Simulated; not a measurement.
# Pt(100) / 2 layers LiH / Pt(100) under bias

How much leaks through the barrier in Pt(100) / 2 layers LiH / Pt(100)?

Main program and level: unnamed code; plane-wave DFT, PBE+D3(BJ), PAW files; relaxation of a short slab with its lowest layers held; PAW set soft_1, in the first sound run; inputs show where later runs differ.

### 1. Set-up

The cell holds 12 atoms: 8 Pt, 2 H and 2 Li. Cell: a = 2.773 Å, b = 2.773 Å, c = 32.764 Å, α = 90.0°, β = 90.0°, γ = 90.0°. It derives from LiH and Pt. Vacuum lies along c.

### 2. Relaxation of a short slab

The distances at the junction aren't known in advance. A short slab of four layers a side finds them cheaply; its lowest layers are held. D3(BJ) dispersion is added in case the barrier binds weakly; it also acts between the metal's atoms, where it tends to overbind.

Input file input.yaml:

```yaml
crystal:
  lattice:
    - [2.7731313745, 0.0, 0.0]
    - [0.0, 2.7731313745, 0.0]
    - [0.0, 0.0, 32.7639443226]
  atoms:
    - { symbol: Pt, position: [0.5, 0.5, 0.1831281344] }
    - { symbol: Pt, position: [0.0, 0.0, 0.2429774609] }
    - { symbol: Pt, position: [0.5, 0.5, 0.3028267873] }
    - { symbol: Pt, position: [0.0, 0.0, 0.3626761138] }
    - { symbol: H, position: [0.0, 0.0, 0.4217827241] }
    - { symbol: Li, position: [0.5, 0.5, 0.4217827241] }
    - { symbol: H, position: [0.5, 0.5, 0.4866532087] }
    - { symbol: Li, position: [0.0, 0.0, 0.4866532087] }
    - { symbol: Pt, position: [0.5, 0.5, 0.545759819] }
    - { symbol: Pt, position: [0.0, 0.0, 0.6056091454] }
    - { symbol: Pt, position: [0.5, 0.5, 0.6654584719] }
    - { symbol: Pt, position: [0.0, 0.0, 0.7253077984] }
kpoints:
  mp_grid: { grid: [9, 9, 1] }
hamiltonian:
  xc: pbe
  dispersion: d3bj
  pseudopotentials: { kind: paw, paw: { folder: soft_1 } }
scf:
  occupations: { method: fermi_dirac, width: 0.1 }
relax:
  f_tol: 0.03
  max_steps: 80
  constraints: [{ sites: [0, 1] }]
output:
  write_potential: true
  write_density: true
  volumetric_format: npy
```

On the command line:

```
$ dft run input.yaml --threads 4 --pin off --max-ram 15360MiB --backend cpu --events-out ev --progress --plain --runs-dir out
```

Numbers of over 12 decimals in the logs are rounded to 6 here.

Output:

```text
Warning: crystal.symmetry: narrowed to the stabiliser of the relax constraints — unitary ops 16 → 8; lowered at sites 0, 1, 10, 11 (the operations that carried what is held of a site onto what its image site leaves free; the constrained walk keeps no symmetry that its constraints do not admit)
Engine: dft, aarch64-unknown-linux-gnu
Pseudopotentials: kind: paw
Pseudopotential: Pt, paw, valence charge 18, recommended cutoff 420 eV (normal), soft_1/Pt.paw
Pseudopotential: H, paw, valence charge 1, recommended cutoff 420 eV (normal), soft_1/H.paw
Pseudopotential: Li, paw, valence charge 3, recommended cutoff 420 eV (normal), soft_1/Li.paw
Functional definition: PBE
  parameter kappa = 0.804
  parameter beta = 0.066725
  exchange = pbe_x(kappa = kappa, mu = beta*pi^2/3)
  correlation = pbe_c(beta = beta)
Crystal: 12 atoms, lattice volume = 251.963 Å³
Basis set: ecut = 420 eV, 5017 PW (Γ), exchange–correlation on 40×40×450 points (8 copies of the dense FFT grid, shifted against one another)
Bands: 92, of which v1, the nominal top of the filled ones, is band 76 counted from 1 (75 counted from 0)
Symmetry: 8 space group operations
k-points: 15 of 81
Non-local potential: Pt, projectors of the file, l = 0: 3, l = 1: 2, l = 2: 2, l = 3: 1
Non-local potential: H, projectors of the file, l = 0: 2, l = 1: 1
Non-local potential: Li, projectors of the file, l = 0: 3, l = 1: 2, l = 2: 1
PAW form: soft (Blöchl's): semilocal exchange-correlation on the pseudo side does not see the compensation charge
PAW one-centre angular grid: Pt, 590 points (default); XC on 64 Gauss nodes
PAW one-centre angular grid: H, 110 points (default); XC on 64 Gauss nodes
PAW one-centre angular grid: Li, 110 points (default); XC on 96 Gauss nodes
Initial density: superposition of atomic densities (neutral atoms: chi_scale 0, normalization atom)
Initial wavefunctions: pseudopotential atomic-orbital guess
Functional: x = pbe(κ = 0.804, μ = 0.219515), c = pbe(β = 0.066725)
SCF iter   1: F=—  HF=-100652.318398 eV  |F-HF|=—  |Δ(HF+E_count)|=         —  Δρ=8.60e-2  dr2=1.57e2  ethr=3.10e-3  ⟨swp⟩=8.2  Hψ=5890  notcnv=0  defer=19
preconditioner: auto → LDOS  [metal: Δε(μ)=0.014 eV  Ē_g=7.062 eV  σ=0.100 eV  W_gap=0.03  n_scr=70 (ndim 8)  ℏωp=21.4 eV  f_vac=0.362  D(μ)=11.41/eV (n_scr^D=104)  β→1.0]
SCF iter   2: F=—  HF=-100647.550598 eV  |F-HF|=—  |Δ(HF+E_count)|=    4.77e0  Δρ=5.79e-2  dr2=1.09e1  ethr=3.10e-3  ⟨swp⟩=3.3  Hψ=3469  notcnv=0  defer=55
SCF iter   3: F=—  HF=-100645.235958 eV  |F-HF|=—  |Δ(HF+E_count)|=    2.31e0  Δρ=2.40e-2  dr2=5.06e0  ethr=3.10e-3  ⟨swp⟩=2.6  Hψ=2819  notcnv=0  defer=69
SCF iter   4: F=—  HF=-100644.713717 eV  |F-HF|=—  |Δ(HF+E_count)|=   5.22e-1  Δρ=6.92e-3  dr2=6.34e-1  ethr=3.10e-3  ⟨swp⟩=2.1  Hψ=2138  notcnv=0  defer=68
SCF iter   5: F=—  HF=-100644.671442 eV  |F-HF|=—  |Δ(HF+E_count)|=   4.23e-2  Δρ=3.61e-3  dr2=1.14e-1  ethr=4.17e-4  ⟨swp⟩=2.1  Hψ=2076  notcnv=0  defer=68
SCF iter   6: F=—  HF=-100644.665219 eV  |F-HF|=—  |Δ(HF+E_count)|=   6.22e-3  Δρ=1.61e-3  dr2=2.51e-2  ethr=7.48e-5  ⟨swp⟩=1.7  Hψ=1608  notcnv=0  defer=68
SCF iter   7: F=—  HF=-100644.664318 eV  |F-HF|=—  |Δ(HF+E_count)|=   9.01e-4  Δρ=5.26e-4  dr2=3.75e-3  ethr=1.65e-5  ⟨swp⟩=1.8  Hψ=1524  notcnv=0  defer=68
SCF iter   8: F=—  HF=-100644.663763 eV  |F-HF|=—  |Δ(HF+E_count)|=   5.55e-4  Δρ=1.94e-4  dr2=2.37e-4  ethr=2.47e-6  ⟨swp⟩=1.9  Hψ=1552  notcnv=0  defer=68
SCF iter   9: F=—  HF=-100644.663761 eV  |F-HF|=—  |Δ(HF+E_count)|=   1.85e-6  Δρ=8.30e-5  dr2=3.31e-5  ethr=1.56e-7  ⟨swp⟩=2.1  Hψ=1958  notcnv=0  defer=68
SCF iter  10: F=-100644.663751 eV  HF=-100644.663761 eV  |F-HF|=9.99e-6  |Δ(HF+E_count)|=   2.11e-7  Δρ=4.46e-5  dr2=1.23e-5  ethr=1.48e-8  ⟨swp⟩=12.3  Hψ=12540  notcnv=0
SCF 1 converged in 10 iterations: F = -100644.663751 eV  dr2 = 1.23e-5
  Residual-converged pass: ⟨swp⟩=1.0  Hψ=1440  notcnv=0  max |occ|·‖R‖ = 7.0e-9 eV (tolerance 1.0e-8 eV)  dr2=1.23e-5  dr2_onsite=2.04e-7  max |Δocc| = 3.9e-11
  greatest PAW one-centre occupation: 1.000 electrons in one spin orbital (limit 2), on the Pt atom at site 2 (counted from 0), in its partial waves of l = 0
relax step   1: F+E_penalty+E_count = -100644.66375095 eV  Δ(F+E_penalty+E_count) = +0.000e0 eV  max|allowed force component| = 1.576e0 eV/Å  Δτ_max = 0.0000 Å  (10 SCF iters, dr2 threshold 2.25e-5 eV, accepted)
Initial density: handed on by an earlier stage of this run
Initial wavefunctions: those handed on with the density
iter 1 solved again at ethr=4.47e-4 eV; its pass at ethr=3.10e-3 eV (dr2=6.79e-1 eV) is discarded
SCF iter   1: F=—  HF=-100645.084934 eV  |F-HF|=—  |Δ(HF+E_count)|=         —  Δρ=1.35e-2  dr2=6.50e-1  ethr=4.47e-4  ⟨swp⟩=1.2  Hψ=5257  notcnv=0  defer=48
preconditioner: auto → LDOS  [metal: Δε(μ)=0.008 eV  Ē_g=7.592 eV  σ=0.100 eV  W_gap=0.02  n_scr=70 (ndim 8)  ℏωp=21.4 eV  f_vac=0.361  D(μ)=12.78/eV (n_scr^D=114)  β→1.0]
SCF iter   2: F=—  HF=-100645.052311 eV  |F-HF|=—  |Δ(HF+E_count)|=   3.26e-2  Δρ=4.46e-3  dr2=2.09e-1  ethr=4.28e-4  ⟨swp⟩=2.0  Hψ=2101  notcnv=0  defer=48
SCF iter   3: F=—  HF=-100645.040327 eV  |F-HF|=—  |Δ(HF+E_count)|=   1.20e-2  Δρ=3.12e-3  dr2=6.02e-2  ethr=1.38e-4  ⟨swp⟩=2.1  Hψ=2186  notcnv=0  defer=48
SCF iter   4: F=—  HF=-100645.026182 eV  |F-HF|=—  |Δ(HF+E_count)|=   1.41e-2  Δρ=1.06e-3  dr2=7.92e-3  ethr=3.96e-5  ⟨swp⟩=2.3  Hψ=2257  notcnv=0  defer=65
SCF iter   5: F=—  HF=-100645.025252 eV  |F-HF|=—  |Δ(HF+E_count)|=   9.30e-4  Δρ=4.12e-4  dr2=2.50e-3  ethr=5.21e-6  ⟨swp⟩=2.1  Hψ=1816  notcnv=0  defer=65
SCF iter   6: F=—  HF=-100645.025159 eV  |F-HF|=—  |Δ(HF+E_count)|=   9.37e-5  Δρ=1.88e-4  dr2=6.39e-4  ethr=1.65e-6  ⟨swp⟩=2.2  Hψ=1958  notcnv=0  defer=65
SCF iter   7: F=-100645.025069 eV  HF=-100645.025130 eV  |F-HF|=6.05e-5  |Δ(HF+E_count)|=   2.90e-5  Δρ=6.30e-5  dr2=6.39e-5  ethr=6.58e-8  ⟨swp⟩=11.8  Hψ=13171  notcnv=0
SCF 2 converged in 7 iterations: F = -100645.025069 eV  dr2 = 6.39e-5
  greatest PAW one-centre occupation: 1.000 electrons in one spin orbital (limit 2), on the Pt atom at site 10 (counted from 0), in its partial waves of l = 0
relax step   2: F+E_penalty+E_count = -100645.02506911 eV  Δ(F+E_penalty+E_count) = -3.613e-1 eV  max|allowed force component| = 2.908e-1 eV/Å  Δτ_max = 0.1914 Å  (7 SCF iters, dr2 threshold 1.00e-4 eV, accepted)
SCF iter   1: F=—  HF=-100645.145332 eV  |F-HF|=—  |Δ(HF+E_count)|=         —  Δρ=1.50e-2  dr2=5.20e0  ethr=3.10e-3  ⟨swp⟩=5.1  Hψ=3818  notcnv=0  defer=35
preconditioner: auto → LDOS  [metal: Δε(μ)=0.025 eV  Ē_g=7.638 eV  σ=0.100 eV  W_gap=0.06  n_scr=70 (ndim 8)  ℏωp=21.4 eV  f_vac=0.366  D(μ)=12.95/eV (n_scr^D=114)  β→1.0]
SCF iter   2: F=—  HF=-100645.092402 eV  |F-HF|=—  |Δ(HF+E_count)|=   5.29e-2  Δρ=5.20e-3  dr2=2.31e-1  ethr=3.10e-3  ⟨swp⟩=2.0  Hψ=1711  notcnv=0  defer=60
SCF iter   3: F=—  HF=-100645.075437 eV  |F-HF|=—  |Δ(HF+E_count)|=   1.70e-2  Δρ=3.49e-3  dr2=6.24e-2  ethr=1.52e-4  ⟨swp⟩=2.3  Hψ=2393  notcnv=0  defer=62
SCF iter   4: F=—  HF=-100645.061838 eV  |F-HF|=—  |Δ(HF+E_count)|=   1.36e-2  Δρ=8.60e-4  dr2=6.29e-3  ethr=4.10e-5  ⟨swp⟩=2.3  Hψ=2447  notcnv=0  defer=62
SCF iter   5: F=—  HF=-100645.060710 eV  |F-HF|=—  |Δ(HF+E_count)|=   1.13e-3  Δρ=2.70e-4  dr2=8.43e-4  ethr=4.14e-6  ⟨swp⟩=2.9  Hψ=2316  notcnv=0  defer=61
SCF iter   6: F=—  HF=-100645.060269 eV  |F-HF|=—  |Δ(HF+E_count)|=   4.41e-4  Δρ=1.63e-4  dr2=2.38e-4  ethr=5.54e-7  ⟨swp⟩=1.3  Hψ=1462  notcnv=0  defer=61
SCF iter   7: F=—  HF=-100645.060266 eV  |F-HF|=—  |Δ(HF+E_count)|=   2.64e-6  Δρ=6.76e-5  dr2=4.25e-5  ethr=1.56e-7  ⟨swp⟩=1.5  Hψ=1369  notcnv=0  defer=61
SCF iter   8: F=—  HF=-100645.060266 eV  |F-HF|=—  |Δ(HF+E_count)|=   2.48e-7  Δρ=2.90e-5  dr2=7.56e-6  ethr=2.79e-8  ⟨swp⟩=2.0  Hψ=1540  notcnv=0  defer=61
SCF iter   9: F=-100645.060266 eV  HF=-100645.060267 eV  |F-HF|=1.37e-6  |Δ(HF+E_count)|=   7.81e-7  Δρ=1.50e-5  dr2=1.66e-6  ethr=3.48e-9  ⟨swp⟩=12.1  Hψ=11539  notcnv=0
SCF 3 converged in 9 iterations: F = -100645.060266 eV  dr2 = 1.66e-6
  greatest PAW one-centre occupation: 1.000 electrons in one spin orbital (limit 2), on the Pt atom at site 8 (counted from 0), in its partial waves of l = 0
relax step   3: F+E_penalty+E_count = -100645.06026566 eV  Δ(F+E_penalty+E_count) = -3.520e-2 eV  max|allowed force component| = 3.778e-1 eV/Å  Δτ_max = 0.1935 Å  (9 SCF iters, dr2 threshold 5.28e-6 eV, accepted)
[...]
relax step   4: F+E_penalty+E_count = -100645.09027771 eV  Δ(F+E_penalty+E_count) = -3.001e-2 eV  max|allowed force component| = 5.843e-2 eV/Å  Δτ_max = 0.1658 Å  (9 SCF iters, dr2 threshold 8.92e-6 eV, accepted)
[...]
relax step   5: F+E_penalty+E_count = -100645.09440050 eV  Δ(F+E_penalty+E_count) = -4.123e-3 eV  max|allowed force component| = 1.310e-2 eV/Å  Δτ_max = 0.0675 Å  (10 SCF iters, accepted)
SCF iter   1: F=—  HF=-100645.105797 eV  |F-HF|=—  |Δ(HF+E_count)|=         —  Δρ=4.82e-3  dr2=3.33e-1  ethr=2.15e-3  ⟨swp⟩=4.1  Hψ=2766  notcnv=0  defer=62
preconditioner: auto → LDOS  [metal: Δε(μ)=0.013 eV  Ē_g=7.702 eV  σ=0.100 eV  W_gap=0.03  n_scr=70 (ndim 8)  ℏωp=21.4 eV  f_vac=0.374  D(μ)=13.43/eV (n_scr^D=124)  β→1.0]
SCF iter   2: F=—  HF=-100645.100412 eV  |F-HF|=—  |Δ(HF+E_count)|=   5.39e-3  Δρ=1.88e-3  dr2=2.40e-2  ethr=2.19e-4  ⟨swp⟩=1.9  Hψ=1814  notcnv=0  defer=61
SCF iter   3: F=—  HF=-100645.097895 eV  |F-HF|=—  |Δ(HF+E_count)|=   2.52e-3  Δρ=1.33e-3  dr2=9.62e-3  ethr=1.58e-5  ⟨swp⟩=2.9  Hψ=2769  notcnv=0  defer=61
SCF iter   4: F=—  HF=-100645.095655 eV  |F-HF|=—  |Δ(HF+E_count)|=   2.24e-3  Δρ=2.55e-4  dr2=5.26e-4  ethr=6.33e-6  ⟨swp⟩=2.3  Hψ=2494  notcnv=0  defer=61
SCF iter   5: F=—  HF=-100645.095613 eV  |F-HF|=—  |Δ(HF+E_count)|=   4.21e-5  Δρ=1.23e-4  dr2=1.62e-4  ethr=3.46e-7  ⟨swp⟩=2.5  Hψ=2119  notcnv=0  defer=61
SCF iter   6: F=—  HF=-100645.095609 eV  |F-HF|=—  |Δ(HF+E_count)|=   3.99e-6  Δρ=5.51e-5  dr2=3.12e-5  ethr=1.07e-7  ⟨swp⟩=1.4  Hψ=1381  notcnv=0  defer=61
SCF iter   7: F=—  HF=-100645.095183 eV  |F-HF|=—  |Δ(HF+E_count)|=   4.26e-4  Δρ=2.42e-5  dr2=6.00e-6  ethr=2.05e-8  ⟨swp⟩=1.7  Hψ=1542  notcnv=0  defer=61
SCF iter   8: F=—  HF=-100645.095184 eV  |F-HF|=—  |Δ(HF+E_count)|=   6.48e-7  Δρ=1.01e-5  dr2=1.38e-6  ethr=3.94e-9  ⟨swp⟩=1.7  Hψ=1590  notcnv=0  defer=61
SCF iter   9: F=—  HF=-100645.095184 eV  |F-HF|=—  |Δ(HF+E_count)|=   5.98e-8  Δρ=4.28e-6  dr2=1.09e-7  ethr=9.09e-10  ⟨swp⟩=1.8  Hψ=1565  notcnv=0  defer=61
SCF iter  10: F=-100645.095184 eV  HF=-100645.095184 eV  |F-HF|=1.52e-8  |Δ(HF+E_count)|=   2.10e-8  Δρ=1.59e-6  dr2=2.83e-8  ethr=6.58e-11  ⟨swp⟩=10.3  Hψ=9828  notcnv=0
SCF 6 converged in 10 iterations: F = -100645.095184 eV  dr2 = 2.83e-8
relax step   6: F+E_penalty+E_count = -100645.09518377 eV  Δ(F+E_penalty+E_count) = -7.833e-4 eV  max|allowed force component| = 7.171e-3 eV/Å  Δτ_max = 0.0510 Å  (10 SCF iters, accepted)
NSCF: frozen V_eff on 15 k-points
the band table was solved once a step of the walk had ended and its energy, with any forces and stress, was formed, with the checks that follow a solve (7120 applications of the Hamiltonian). They found nothing against the state; the energy, forces and stress were not computed again (output.eigenvalues in the input reference)
WARN: The output density's exchange-correlation potential varies sharply where the density is thin. Do not read a vacuum level from v_tot or v_xc, or from such a field of the output density. On a cell that repeats whose density bears no net charge and no dipole along the vacuum's axis use v_es (v_loc + v_h of the components); under efield.dipole_correction with no amplitude use v_es + v_field, which holds any externa [...]
SCF converged after 10 iterations
Free energy (F): -100645.095184 eV
Harris-Foulkes:  -100645.095184 eV  (|F-HF|=1.52e-8)
Internal energy: -100644.677599 eV  (E = F + TS)
E sigma→0 (E₀):  -100644.886392 eV
Entropy (-TS):   -0.417584 eV (-34.799 meV/atom)
Fermi energy:    9.229359 eV
--- Per-component energies (eV) ---
  E_band       = -3167.363659
  E_kinetic    = 4838.034070
  E_local      = -224407.095979  (includes V_loc(G=0)·N_el)
  E_nonlocal   = 1593.469883
  E_hartree    = 109801.555731
  E_xc         = -1894.313421
  E_vxc        = -2216.972159  (∫ρ·V_xc dr)
  E_paw        = -75920.875185  (= ΣΔE_a)
  E_vpaw       = -2577.921204  (= ΣTr[D̂ρ^β])
  E_aug_tail   = 0.007817  (compensation charges beyond the density's cutoff)
  E_ewald      = 85350.489674
  E_disp       = -5.950189  (pairwise vdW)
  E_smearing   = -0.417584  (= −TS)
  E_closure    = 0.000000  (closes the sum)
  Σ components = -100645.095184   (vs F -100645.095184, Δ=0.00e0)
--- Forces (eV/Å), atoms counted from 1 ---
  atom   1  Pt     0.00000000     0.00000000     0.12655807
  atom   2  Pt     0.00000000     0.00000000    -0.12674386
  atom   3  Pt     0.00000000     0.00000000    -0.00573745
  atom   4  Pt    -0.00000000     0.00000000     0.00668226
  atom   5  H      0.00000000     0.00000000    -0.00562959
  atom   6  Li     0.00000000     0.00000000     0.00183925
  atom   7  H      0.00000000     0.00000000     0.00717146
  atom   8  Li    -0.00000000     0.00000000     0.00108399
  atom   9  Pt     0.00000000     0.00000000    -0.00545878
  atom  10  Pt    -0.00000000     0.00000000     0.00015559
  atom  11  Pt     0.00000000     0.00000000     0.00061653
  atom  12  Pt     0.00000000     0.00000000    -0.00057769
  max |Σ_I F_I| component: 4.02e-5 eV/Å
--- Band table (eV; the first three rows and the last of 15) ---
  k-point 0: bands = [... 72 lower, 8.3550, 8.3723, 8.8394, 8.8501, 9.3162, 9.3252, 9.3390, 9.3390, ... 12 higher]
  k-point 1: bands = [... 72 lower, 8.4802, 8.4835, 8.5775, 8.5994, 8.8406, 9.1373, 9.1425, 9.2621, ... 12 higher]
  k-point 2: bands = [... 72 lower, 8.1157, 8.2525, 8.3759, 8.3908, 9.0537, 9.0546, 9.3048, 9.4027, ... 12 higher]
  k-point 14: bands = [... 72 lower, 9.6791, 9.9803, 9.9984, 10.0015, 11.1132, 11.2162, 11.4822, 12.4906, ... 12 higher]
--- Relaxed structure (6 steps of the walk, 6 accepted, 0 SCFs on fresh bases) ---
  F+E_penalty+E_count = -100645.09518377 eV   max|allowed force component| = 7.171e-3 eV/Å
  atoms:
    - { symbol: Pt, position: [0.5, 0.5, 0.183128] }
    - { symbol: Pt, position: [0.0, 0.0, 0.242977] }
    - { symbol: Pt, position: [0.5, 0.5, 0.303381] }
    - { symbol: Pt, position: [0, 0.0, 0.365948] }
    - { symbol: H, position: [0, 0.0, 0.417595] }
    - { symbol: Li, position: [0.5, 0.5, 0.415878] }
    - { symbol: H, position: [0.5, 0.5, 0.478015] }
    - { symbol: Li, position: [0, 0.0, 0.479718] }
    - { symbol: Pt, position: [0.5, 0.5, 0.529671] }
    - { symbol: Pt, position: [0, 0.0, 0.592263] }
    - { symbol: Pt, position: [0.5, 0.5, 0.652685] }
    - { symbol: Pt, position: [0, 0.0, 0.712006] }
```

Elapsed: 55 s, on 4 threads of Arm Neoverse V2, shared host; peak memory 0.89 GiB.

Step by step:

| step | energy less that of the first step (eV) | largest force component (eV/Å) |
| --- | --- | --- |
| 1 | 0.0000 | 1.5762 |
| 2 | -0.3613 | 0.2908 |
| 3 | -0.3965 | 0.3778 |
| 4 | -0.4265 | 0.0584 |
| 5 | -0.4306 | 0.0131 |
| 6 | -0.4314 | 0.0072 |

The atoms that moved most (Å):

| atom | dx | dy | dz | length |
| --- | --- | --- | --- | --- |
| Pt9 | 0.000 | 0.000 | -0.527 | 0.527 |
| Pt10 | 0.000 | 0.000 | -0.437 | 0.437 |
| Pt12 | 0.000 | 0.000 | -0.436 | 0.436 |
| Pt11 | 0.000 | 0.000 | -0.419 | 0.419 |
| H7 | 0.000 | 0.000 | -0.283 | 0.283 |
| Li8 | 0.000 | 0.000 | -0.227 | 0.227 |
| Li6 | 0.000 | 0.000 | -0.193 | 0.193 |
| H5 | 0.000 | 0.000 | -0.137 | 0.137 |

This step gave:

```
free energy             : -100645.0952 eV
energy at zero smearing : -100644.8864 eV
Fermi energy            : 9.229 eV
```

The largest force component on a free atom ends at 0.0072 eV/Å, under the tolerance of 0.03, after 6 steps.

(Part 1 of 2 ends here.)

[Logs are printed without paths, hosts, clocks, repeated set-up lines and the standing remarks that a program may print on its own settings, such as how far it seeks lower states.]

[Hosts, paths, dates, database ids (printed as entryN), source tags and the programs' standing remarks are cut or masked in the printed files.]
